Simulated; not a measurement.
## What other settings do to the phonons of (ZnSe)1(CdS)3 [001] superlattice, started as zinc blende

Wanted: the effect of changed and faulty phonon settings on (ZnSe)1(CdS)3 [001] superlattice, started as zinc blende.

Program: an electronic-structure code. Level of theory: DFT PBEsol, scalar-relativistic, plane waves, PAW. Results are calculated unless marked as measured.

The structure was built from a prototype and need not be the compound's stable phase.

### 1. The starting structure

Symmetry: Pmm2, No. 25, orthorhombic system. The conventional cell has a = 4.053 Å, b = 4.080 Å, c = 11.632 Å, α = 90.00°, β = 90.00°, γ = 90.00°. Nearest to Cd lie 2 S at 2.52 Å and 2 Se at 2.61 Å. Nearest to Cd lie 4 S at 2.52 Å. Nearest to S lie 4 Cd at 2.52 Å. S has 2 Zn at 2.36 Å and 2 Cd at 2.52 Å nearest. Farther neighbours and most contacts between anions are not listed.

### 2. Linear response at the zone centre

The cell comes from relaxations at this level that are not shown. The zone centre is the only wavevector solved here; it holds the modes that light can see, as far as symmetry allows. The response to a homogeneous field gives the Born charges and the dielectric tensor, and its change with displacement the Raman tensors.

The input, input.yaml:

```yaml
crystal:
  lattice:
    - [2.8852800901, 2.8852800901, 0.0]
    - [-2.8658988429, 2.8658988429, 0.0]
    - [0.0, 0.0, 11.632415122]
  atoms:
    - { symbol: Cd, position: [0.5, 0.5, 0.248404159] }
    - { symbol: Cd, position: [0.0, 0.0, 0.5036513241] }
    - { symbol: Cd, position: [0.5, 0.5, 0.7585619731] }
    - { symbol: S, position: [0.0, 0.5, 0.3752888898] }
    - { symbol: S, position: [0.5, 0.0, 0.6303445507] }
    - { symbol: S, position: [0.0, 0.5, 0.8859766234] }
    - { symbol: Se, position: [0.5, 0.0, 0.1069985851] }
    - { symbol: Zn, position: [0.0, 0.0, -0.0092261051] }
kpoints:
  mp_grid: { grid: [8, 8, 2] }
hamiltonian:
  xc: pbesol
scf:
  occupations: { method: fixed }
output:
  eigenvalues: true
phonons:
  method: dfpt
  dielectric: true
  rigid_motions: translations
  raman: true
```

The run is started by

```
$ dft run input.yaml --threads 8 --pin off --max-ram 14336MiB --backend cpu --events-out ev --progress --plain --runs-dir out
```

Numbers of over 12 decimals in the logs are rounded to 6 here.

Output:

```text
Engine: dft, aarch64-unknown-linux-gnu
Pseudopotentials: kind: paw
Pseudopotential: Cd, paw, valence charge 20, recommended cutoff 420 eV (normal), Cd.paw
Pseudopotential: S, paw, valence charge 6, recommended cutoff 420 eV (normal), S.paw
Pseudopotential: Se, paw, valence charge 16, recommended cutoff 420 eV (normal), Se.paw
Pseudopotential: Zn, paw, valence charge 12, recommended cutoff 420 eV (normal), Zn.paw
Functional definition: PBEsol
  exchange = pbesol_x
  correlation = pbesol_c
Crystal: 8 atoms, lattice volume = 192.375 Å³
Basis set: ecut = 420 eV, 3775 PW (Γ), exchange–correlation on 60×60×160 points (8 copies of the dense FFT grid, shifted against one another)
Bands: 64, of which v1, the nominal top of the filled ones, is band 53 counted from 1 (52 counted from 0)
Symmetry: 4 space group operations
k-points: 68 of 128 (irreducible under 1 space group operation, time reversal used)
Non-local potential: Cd, projectors of the file, l = 0: 3, l = 1: 2, l = 2: 2, l = 3: 1
Non-local potential: S, projectors of the file, l = 0: 2, l = 1: 2, l = 2: 2
Non-local potential: Se, projectors of the file, l = 0: 2, l = 1: 2, l = 2: 3, l = 3: 1
Non-local potential: Zn, projectors of the file, l = 0: 2, l = 1: 2, l = 2: 3, l = 3: 1
PAW form: soft (Blöchl's): semilocal exchange-correlation on the pseudo side does not see the compensation charge
PAW frozen core: Cd, regenerated for the run's functional, and the local potential with it (the file was generated under x = pbe(κ = 0.804, μ = 0.219515), c = pbe(β = 0.066725))
PAW frozen core: S, regenerated for the run's functional, and the local potential with it (the file was generated under x = pbe(κ = 0.804, μ = 0.219515), c = pbe(β = 0.066725))
PAW frozen core: Se, regenerated for the run's functional, and the local potential with it (the file was generated under x = pbe(κ = 0.804, μ = 0.219515), c = pbe(β = 0.066725))
PAW frozen core: Zn, regenerated for the run's functional, and the local potential with it (the file was generated under x = pbe(κ = 0.804, μ = 0.219515), c = pbe(β = 0.066725))
PAW one-centre angular grid: Cd, 590 points (default); XC on 64 Gauss nodes
PAW one-centre angular grid: S, 110 points (default); XC on 64 Gauss nodes
PAW one-centre angular grid: Se, 590 points (default); XC on 64 Gauss nodes
PAW one-centre angular grid: Zn, 590 points (default); XC on 64 Gauss nodes
Initial density: superposition of atomic densities (neutral atoms: chi_scale 0, normalization atom), corrected by the library's trained network
Initial wavefunctions: pseudopotential atomic-orbital guess
Functional: x = pbesol(κ = 0.804, μ = 0.123457), c = pbesol(β = 0.046)
SCF iter   1: F=—  HF=-35917.132933 eV  |F-HF|=—  |Δ(HF+E_count)|=         —  Δρ=5.05e-3  dr2=6.52e-2  ethr=1.77e-3  ⟨swp⟩=5.0  Hψ=13209  notcnv=0  defer=581
preconditioner: auto → Resta (q_TF=auto, 2.470 Å⁻¹)  ε∞=5.1  [insulator: Δε(μ)=0.863 eV  Ē_g=11.275 eV  n_scr=56 (ndim 8)  ℏωp=22.7 eV  f_vac=0.124  ε∞_Penn≈5.1]
SCF iter   2: F=—  HF=-35917.117120 eV  |F-HF|=—  |Δ(HF+E_count)|=   1.58e-2  Δρ=1.90e-3  dr2=1.13e-2  ethr=6.15e-5  ⟨swp⟩=2.9  Hψ=7446  notcnv=0  defer=612
SCF iter   3: F=—  HF=-35917.114610 eV  |F-HF|=—  |Δ(HF+E_count)|=   2.51e-3  Δρ=7.85e-4  dr2=1.12e-3  ethr=1.07e-5  ⟨swp⟩=2.0  Hψ=6532  notcnv=0  defer=612
SCF iter   4: F=—  HF=-35917.114477 eV  |F-HF|=—  |Δ(HF+E_count)|=   1.33e-4  Δρ=3.85e-4  dr2=2.93e-4  ethr=1.05e-6  ⟨swp⟩=2.0  Hψ=5655  notcnv=0  defer=606
SCF iter   5: F=—  HF=-35917.114555 eV  |F-HF|=—  |Δ(HF+E_count)|=   7.80e-5  Δρ=1.37e-4  dr2=5.46e-5  ethr=2.76e-7  ⟨swp⟩=2.0  Hψ=5240  notcnv=0  defer=410
SCF iter   6: F=—  HF=-35917.114609 eV  |F-HF|=—  |Δ(HF+E_count)|=   5.49e-5  Δρ=5.11e-5  dr2=5.39e-6  ethr=5.15e-8  ⟨swp⟩=2.0  Hψ=6805  notcnv=0  defer=329
SCF iter   7: F=—  HF=-35917.114610 eV  |F-HF|=—  |Δ(HF+E_count)|=   1.51e-7  Δρ=1.49e-5  dr2=4.55e-7  ethr=5.08e-9  ⟨swp⟩=2.0  Hψ=6811  notcnv=0  defer=329
SCF iter   8: F=—  HF=-35917.114610 eV  |F-HF|=—  |Δ(HF+E_count)|=   7.27e-7  Δρ=5.10e-6  dr2=4.64e-8  ethr=4.30e-10  ⟨swp⟩=2.0  Hψ=6811  notcnv=0  defer=329
SCF iter   9: F=—  HF=-35917.114610 eV  |F-HF|=—  |Δ(HF+E_count)|=   8.39e-8  Δρ=1.80e-6  dr2=5.58e-9  ethr=4.37e-11  ⟨swp⟩=2.0  Hψ=6820  notcnv=0  defer=329
SCF iter  10: F=—  HF=-35917.114610 eV  |F-HF|=—  |Δ(HF+E_count)|=   9.60e-9  Δρ=3.43e-7  dr2=3.85e-10  ethr=5.26e-12  ⟨swp⟩=2.0  Hψ=6447  notcnv=0  defer=329
SCF iter  11: F=-35917.114610 eV  HF=-35917.114610 eV  |F-HF|=1.46e-11  |Δ(HF+E_count)|=  3.64e-10  Δρ=1.83e-7  dr2=9.93e-11  ethr=1.00e-12  ⟨swp⟩=12.9  Hψ=25883  notcnv=0
SCF 1 converged in 11 iterations: F = -35917.114610 eV  dr2 = 9.93e-11
  greatest PAW one-centre occupation: 1.000 electrons in one spin orbital (limit 2), on the Cd atom at site 0 (counted from 0), in its partial waves of l = 0
DFPT response loops at Γ: preconditioner auto → Resta (q_TF=auto, 2.470 Å⁻¹)  ε∞=8.1 (no band partly filled); β = 1.00, the filter's whole step (`scf.mixing.beta` (0.50) is not read by the response loops at its default; to damp them type it under 1.00, their step now; it binds the ground state too); Broyden in place of MSR1
── the response to a field inside a basis, on 14×14×6 k-points: an SCF that follows is theirs, and a resumed run solves both again ──
Bands: 54, of which v1, the nominal top of the filled ones, is band 53 counted from 1 (52 counted from 0)
k-points: 147
Initial density: handed on by an earlier stage of this run
Initial wavefunctions: pseudopotential atomic-orbital guess (no wavefunctions were taken with the density)
Eigensolver: Dense (147 Hₖ)
SCF iter   1: F=—  HF=-35916.837655 eV  |F-HF|=—  |Δ(HF+E_count)|=         —  Δρ=5.91e-4  dr2=2.29e-4  ethr=1.00e-1
preconditioner: auto → Resta (q_TF=auto, 2.470 Å⁻¹)  ε∞=7.1  [insulator: Δε(μ)=0.958 eV  Ē_g=9.189 eV  n_scr=56 (ndim 8)  ℏωp=22.7 eV  f_vac=0.114  ε∞_Penn≈7.1]
SCF iter   2: F=—  HF=-35916.837697 eV  |F-HF|=—  |Δ(HF+E_count)|=   4.20e-5  Δρ=2.82e-4  dr2=5.04e-5  ethr=2.16e-7
SCF iter   3: F=—  HF=-35916.837730 eV  |F-HF|=—  |Δ(HF+E_count)|=   3.34e-5  Δρ=8.53e-5  dr2=8.70e-6  ethr=4.75e-8
SCF iter   4: F=—  HF=-35916.837732 eV  |F-HF|=—  |Δ(HF+E_count)|=   2.17e-6  Δρ=4.25e-5  dr2=2.58e-6  ethr=8.21e-9
SCF iter   5: F=—  HF=-35916.837731 eV  |F-HF|=—  |Δ(HF+E_count)|=   7.50e-7  Δρ=1.18e-5  dr2=4.83e-7  ethr=2.44e-9
SCF iter   6: F=—  HF=-35916.837732 eV  |F-HF|=—  |Δ(HF+E_count)|=   2.84e-7  Δρ=4.16e-6  dr2=5.60e-8  ethr=4.56e-10
SCF iter   7: F=—  HF=-35916.837732 eV  |F-HF|=—  |Δ(HF+E_count)|=   5.11e-8  Δρ=1.42e-6  dr2=3.29e-9  ethr=5.28e-11
[...]
k-point 2: bands = [... 49 lower, 5.9391, 6.2590, 6.6872, 6.8839, 8.6727, 10.4022, 10.4773, 10.6669, ... 7 higher]
  k-point 67: bands = [... 49 lower, 4.6701, 4.7499, 4.8541, 4.8601, 10.7173, 10.8777, 10.9754, 11.0694, ... 7 higher]
--- Phonons (Γ-DFPT): 16 representative perturbations + reference, on 68 of 128 k-points (Σ response iterations 61) ---
  k mesh reduced under 1 symmetry operation, with k and −k counted as one. Each operation leaves every solved perturbation unchanged. A smaller set is not considered because the run solves the response to a homogeneous field
  ASR residual: 1.128e-4 → 0.000e0 eV/Å²; symmetrization residual: 4.853e-5 eV/Å²
  ASR residual per site (eV/Å²): 3.48e-5 2.05e-5 2.34e-5 9.11e-5 1.13e-4 5.94e-5 3.86e-5 1.09e-4
  Γ frequencies (cm⁻¹): 0.00 0.00 0.00 44.28 44.66 48.16 48.50 61.90 62.26 100.39 111.21 160.83 179.01 204.93 205.84 241.10 241.63 255.11 258.01 258.19 270.20 270.84 291.73 294.15
  ε∞ (high-frequency dielectric tensor):
        6.754132    -0.011998    -0.000000
       -0.011998     6.754132     0.000000
       -0.000000     0.000000     6.719655
  ε⁰ (static dielectric tensor: ions relaxed, cell fixed):
       10.248567    -0.096270    -0.000000
       -0.096270    10.248567    -0.000000
       -0.000000    -0.000000     9.965034
  ε⁰ − ε∞ (ionic part):
        3.494435    -0.084273    -0.000000
       -0.084273     3.494435    -0.000000
       -0.000000    -0.000000     3.245379
  softest optical mode at Γ: 44.28 cm⁻¹; the repairs (sum rule, projections) moved no ω² at Γ by more than (3.29 cm⁻¹)²
  Born effective charges Z* (e; rows j = field, columns β = displacement):
    site 0:
         2.10511   -0.00573   -0.00000
        -0.00573    2.10511   -0.00000
        -0.00000    0.00000    2.18990
    site 1:
         2.13613    0.00057   -0.00000
         0.00057    2.13613   -0.00000
        -0.00000    0.00000    2.27352
    site 2:
         2.12340    0.00326   -0.00000
         0.00326    2.12340   -0.00000
        -0.00000   -0.00000    2.30661
    site 3:
        -2.17887   -0.00085    0.00000
        -0.00085   -2.17887   -0.00000
        -0.00000    0.00000   -2.26575
    site 4:
        -2.13205   -0.01906    0.00000
        -0.01906   -2.13205   -0.00000
         0.00000    0.00000   -2.29422
    site 5:
        -2.26888    0.11702    0.00000
         0.11702   -2.26888   -0.00000
         0.00000    0.00000   -2.04485
    site 6:
        -1.97006   -0.12805    0.00000
        -0.12805   -1.97006   -0.00000
        -0.00000    0.00000   -1.91236
    site 7:
         2.18522    0.03283   -0.00000
         0.03283    2.18522    0.00000
        -0.00000    0.00000    1.74714
  Z* charge neutrality: 3.019e-2 e pre-enforcement
  solved inside a basis spanned on kpoints, on 14×14×6 k-points transformed towards the longest dipole: ε∞ is read to err by 3.0e-2, Z* by 2.7e-2 e (field_mesh: kpoints solves on kpoints); Z* is corrected for what the basis lacks
  Raman tensors (in the event stream and the table raman_tensors.tsv): an entry may err by 9.4e-1 Å², one of the second-order susceptibility by 4.5e0 pm/V (basis, points and sum rule); their sum over the sites missed zero by 1.927e-2 Å² ahead of its enforcement
  optical modes at Γ without the LO–TO term, one row a degenerate level:
      ω (cm⁻¹)  modes    IR ((D/Å)²/amu)  static Raman (Å⁴/amu)  depolarisation
         44.28      1             0.0004                 0.0014           0.750
         44.66      1             0.0027                 0.5329           0.750
         48.16      1             0.0008                 0.1237           0.750
         48.50      1             0.0024                 0.3368           0.750
         61.90      1             0.0172                 5.0714           0.750
         62.26      1             0.0134                 7.0308           0.750
        100.39      1             0.0275                 0.1708           0.645
        111.21      1             0.0317                 6.1827           0.024
        160.83      1             0.2542                20.0587           0.011
        179.01      1             3.1868                 0.6764           0.750
        204.93      1             4.7606                 2.1234           0.005
        205.84      1             5.1195                 1.5614           0.750
        241.10      1            11.4640                27.5255           0.750
        241.63      1            10.0151                10.8024           0.750
        255.11      1            10.6561                37.0022           0.267
        258.01      1             0.2565                 5.5728           0.750
        258.19      1             0.3401                 2.7879           0.750
        270.20      1             0.4634                 4.8071           0.750
        270.84      1             1.1125                 7.6956           0.750
        291.73      1             0.0429                22.7974           0.044
        294.15      1             0.0003               116.4493           0.009
  optical modes at Γ + LO–TO along q̂ = [1.0000, 0.0000, 0.0000]:
      ω (cm⁻¹)  modes    IR ((D/Å)²/amu)  static Raman (Å⁴/amu)  depolarisation
         44.29      1             0.0003                 0.0035           0.750
         44.68      1             0.0019                 0.4823           0.750
         48.17      1             0.0006                 0.1074           0.750
         48.52      1             0.0017                 0.3030           0.750
         61.96      1             0.0138                 4.8049           0.750
         62.33      1             0.0079                 6.4929           0.750
        100.39      1             0.0275                 0.1708           0.645
        111.21      1             0.0317                 6.1827           0.024
        160.83      1             0.2542                20.0587           0.011
        182.29      1             2.4332                 4.9839           0.750
        204.93      1             4.7606                 2.1234           0.005
        210.60      1             2.6331                 3.9107           0.750
        241.38      1            10.6666                18.5917           0.750
        255.11      1            10.6561                37.0022           0.267
        257.36      1             0.1664                 3.7078           0.750
        258.10      1             0.3036                 3.9023           0.750
        267.02      1             1.3247                 0.8196           0.750
        270.41      1             0.6972                 5.9216           0.750
        289.22      1            13.7439                22.1925           0.750
[...]
optical modes at Γ + LO–TO along q̂ = [0.0000, 1.0000, 0.0000]:
      ω (cm⁻¹)  modes    IR ((D/Å)²/amu)  static Raman (Å⁴/amu)  depolarisation
[...]
optical modes at Γ + LO–TO along q̂ = [0.0000, 0.0000, 1.0000]:
      ω (cm⁻¹)  modes    IR ((D/Å)²/amu)  static Raman (Å⁴/amu)  depolarisation
[...]
179.01      1             3.1868                 0.6764           0.750
        205.84      1             5.1195                 1.5614           0.750
        214.75      1             1.1831                14.1352           0.411
        241.10      1            11.4640                27.5255           0.750
        241.63      1            10.0151                10.8024           0.750
        258.01      1             0.2565                 5.5728           0.750
        258.19      1             0.3401                 2.7879           0.750
        270.20      1             0.4634                 4.8071           0.750
        270.84      1             1.1125                 7.6956           0.750
        290.54      1             3.0174                53.7162           0.023
        294.13      1             0.1000               117.6519           0.006
        295.64      1            11.3828                10.6826           0.423
[key lines of the parts left out:]
SCF converged after 11 iterations
Free energy (F): -35917.114610 eV
Fermi energy:    7.034332 eV
```

Wall time 31 min (8 threads of Arm Neoverse V2, shared host); peak memory 5.7 GiB; 3.9 h of CPU time.

Reading the cycles: dr2 is the Hartree energy of the density residual (eV), the measure of convergence; HF is the Harris–Foulkes estimate of the energy, which meets the free energy F at convergence.

This step gave:

| Item | Value |
| --- | --- |
| gap on the k-mesh | 0.9059 eV |
| volume per atom | 24.05 Å³ |
| sum-rule residual before enforcement | 1.13e-4 eV/Å² |
| miss of the charge sum rule | 0.03019 e |
| estimated error of the dielectric tensor | 0.03030 |
| estimated error of the Born charges | 0.02728 e |
| point group | mm2 |
| highest optical mode at the zone centre (no LO-TO term) | 294.1 cm⁻¹ |
| lowest optical zone-centre mode | 44.28 cm⁻¹ |
| mean high-frequency dielectric constant | 6.743 |
| largest Born charge (third of the trace) | -2.208 e |
| mean static dielectric constant | 10.15 |
| top of the zone-centre spectrum with the field | 295.6 cm⁻¹ |

Without the LO-TO term. Patterns of degenerate modes are one choice out of their space. The modes at Γ (shares of kinetic energy by element, %):

```csv
mode,frequency (cm⁻¹),symmetry,Cd %,S %,Se %,Zn %
1,0.0,acoustic,58,17,14,11
2,0.0,acoustic,58,17,14,11
3,0.0,acoustic,58,17,14,11
4,44.3,B2,66,12,10,12
5,44.7,B1,76,7,17,0
6,48.2,B2,84,13,2,1
7,48.5,B1,83,15,0,2
8,61.9,B2,46,5,23,26
9,62.3,B1,19,18,1,61
10,100.4,A1,73,7,17,2
11,111.2,A1,62,14,6,19
12,160.8,A1,67,1,5,26
13,179.0,B1,32,0,66,2
14,204.9,A1,10,5,53,32
15,205.8,B2,1,2,49,48
16,241.1,B1,17,79,1,3
17,241.6,B2,19,79,2,0
18,255.1,A1,15,79,6,0
19,258.0,B2,14,86,0,0
20,258.2,B1,10,82,0,8
21,270.2,B2,12,87,1,0
22,270.8,B1,5,82,1,12
23,291.7,A1,4,91,0,5
24,294.1,A1,11,86,0,3
```

Displacements in mode 4 (44.3 cm⁻¹), the largest set to 1:
```
Cd1  1.00  1.00  0.00
Cd2  0.47  0.47  0.00
Cd3 -0.75 -0.75  0.00
S4   0.79  0.79  0.00
S5   0.37  0.37  0.00
S6  -0.62 -0.62  0.00
Se7 -0.62 -0.62  0.00
Zn8 -0.76 -0.76  0.00
```

Displacements in mode 6 (48.2 cm⁻¹), the largest set to 1:
```
Cd1 -0.70 -0.70  0.00
Cd2  1.00  1.00  0.00
Cd3 -0.10 -0.10  0.00
S4  -0.51 -0.51  0.00
S5   0.76  0.76  0.00
S6  -0.07 -0.07  0.00
Se7 -0.21 -0.21  0.00
Zn8 -0.19 -0.19  0.00
```

Before it was imposed, the acoustic sum rule was missed by 1.1e-4 eV/Å² and the charge sum rule by 0.030 e. The charge miss is large and points to the mesh or the basis. The lowest optical mode is real, 44.3 cm⁻¹.

The log warns of the k mesh: “the force constants stand on the 8×8×2 k-mesh, whose period is 8.64 times the interband length at k = (0.0000, 0.0000, 0.0000), direct gap 0.906 eV, under 14: take them and everything formed from them as unconverged”.

### 3. Test: Raman on, field off

The change under test: Raman on, field off. Against the base run the input also has a cap on SCF iterations.

input.yaml: that of step 2 with these lines changed.

```diff
@@ -20,2 +20,3 @@
   occupations: { method: fixed }
+  max_iter: 90
 output:
@@ -24,4 +25,3 @@
   method: dfpt
-  dielectric: true
-  rigid_motions: translations
+  dielectric: false
   raman: true
```

Output:

```text
Error: invalid value for `phonons.raman`: set without dielectric: true under method: dfpt — Raman tensors are formed of the response to a field; remove raman, or set dielectric: true
```

Wall time 0.02 s (8 threads); peak memory 0.031 GiB.

The input was rejected at the start.

The program's message: “Error: invalid value for `phonons.raman`: set without dielectric: true under method: dfpt — Raman tensors are formed of the response to a field; remove raman, or set dielectric: true”

The fault put into the input: Raman tensors without the field response.

### 4. What came out

| Property | Result |
| --- | --- |
| highest optical mode at the zone centre (no LO-TO term), base | 294 cm⁻¹ |
| lowest optical zone-centre mode, base | 44.3 cm⁻¹ |

In words: With Raman on, field off the run was refused at the start: Raman tensors without the field response. With the field response the log warns that the k mesh is coarse for the force constants too, so the frequencies may not be converged. The starting cell was built on a prototype and not taken from a measurement, so the phase need not exist. These are harmonic frequencies at zero temperature: anharmonic shifts, linewidths and thermal expansion are left out.

[Logs are printed without paths, hosts, clocks, repeated set-up lines and the standing remarks that a program may print on its own settings, such as how far it seeks lower states.]

[Hosts, paths, dates, database ids (printed as entryN), source tags and the programs' standing remarks are cut or masked in the printed files.]
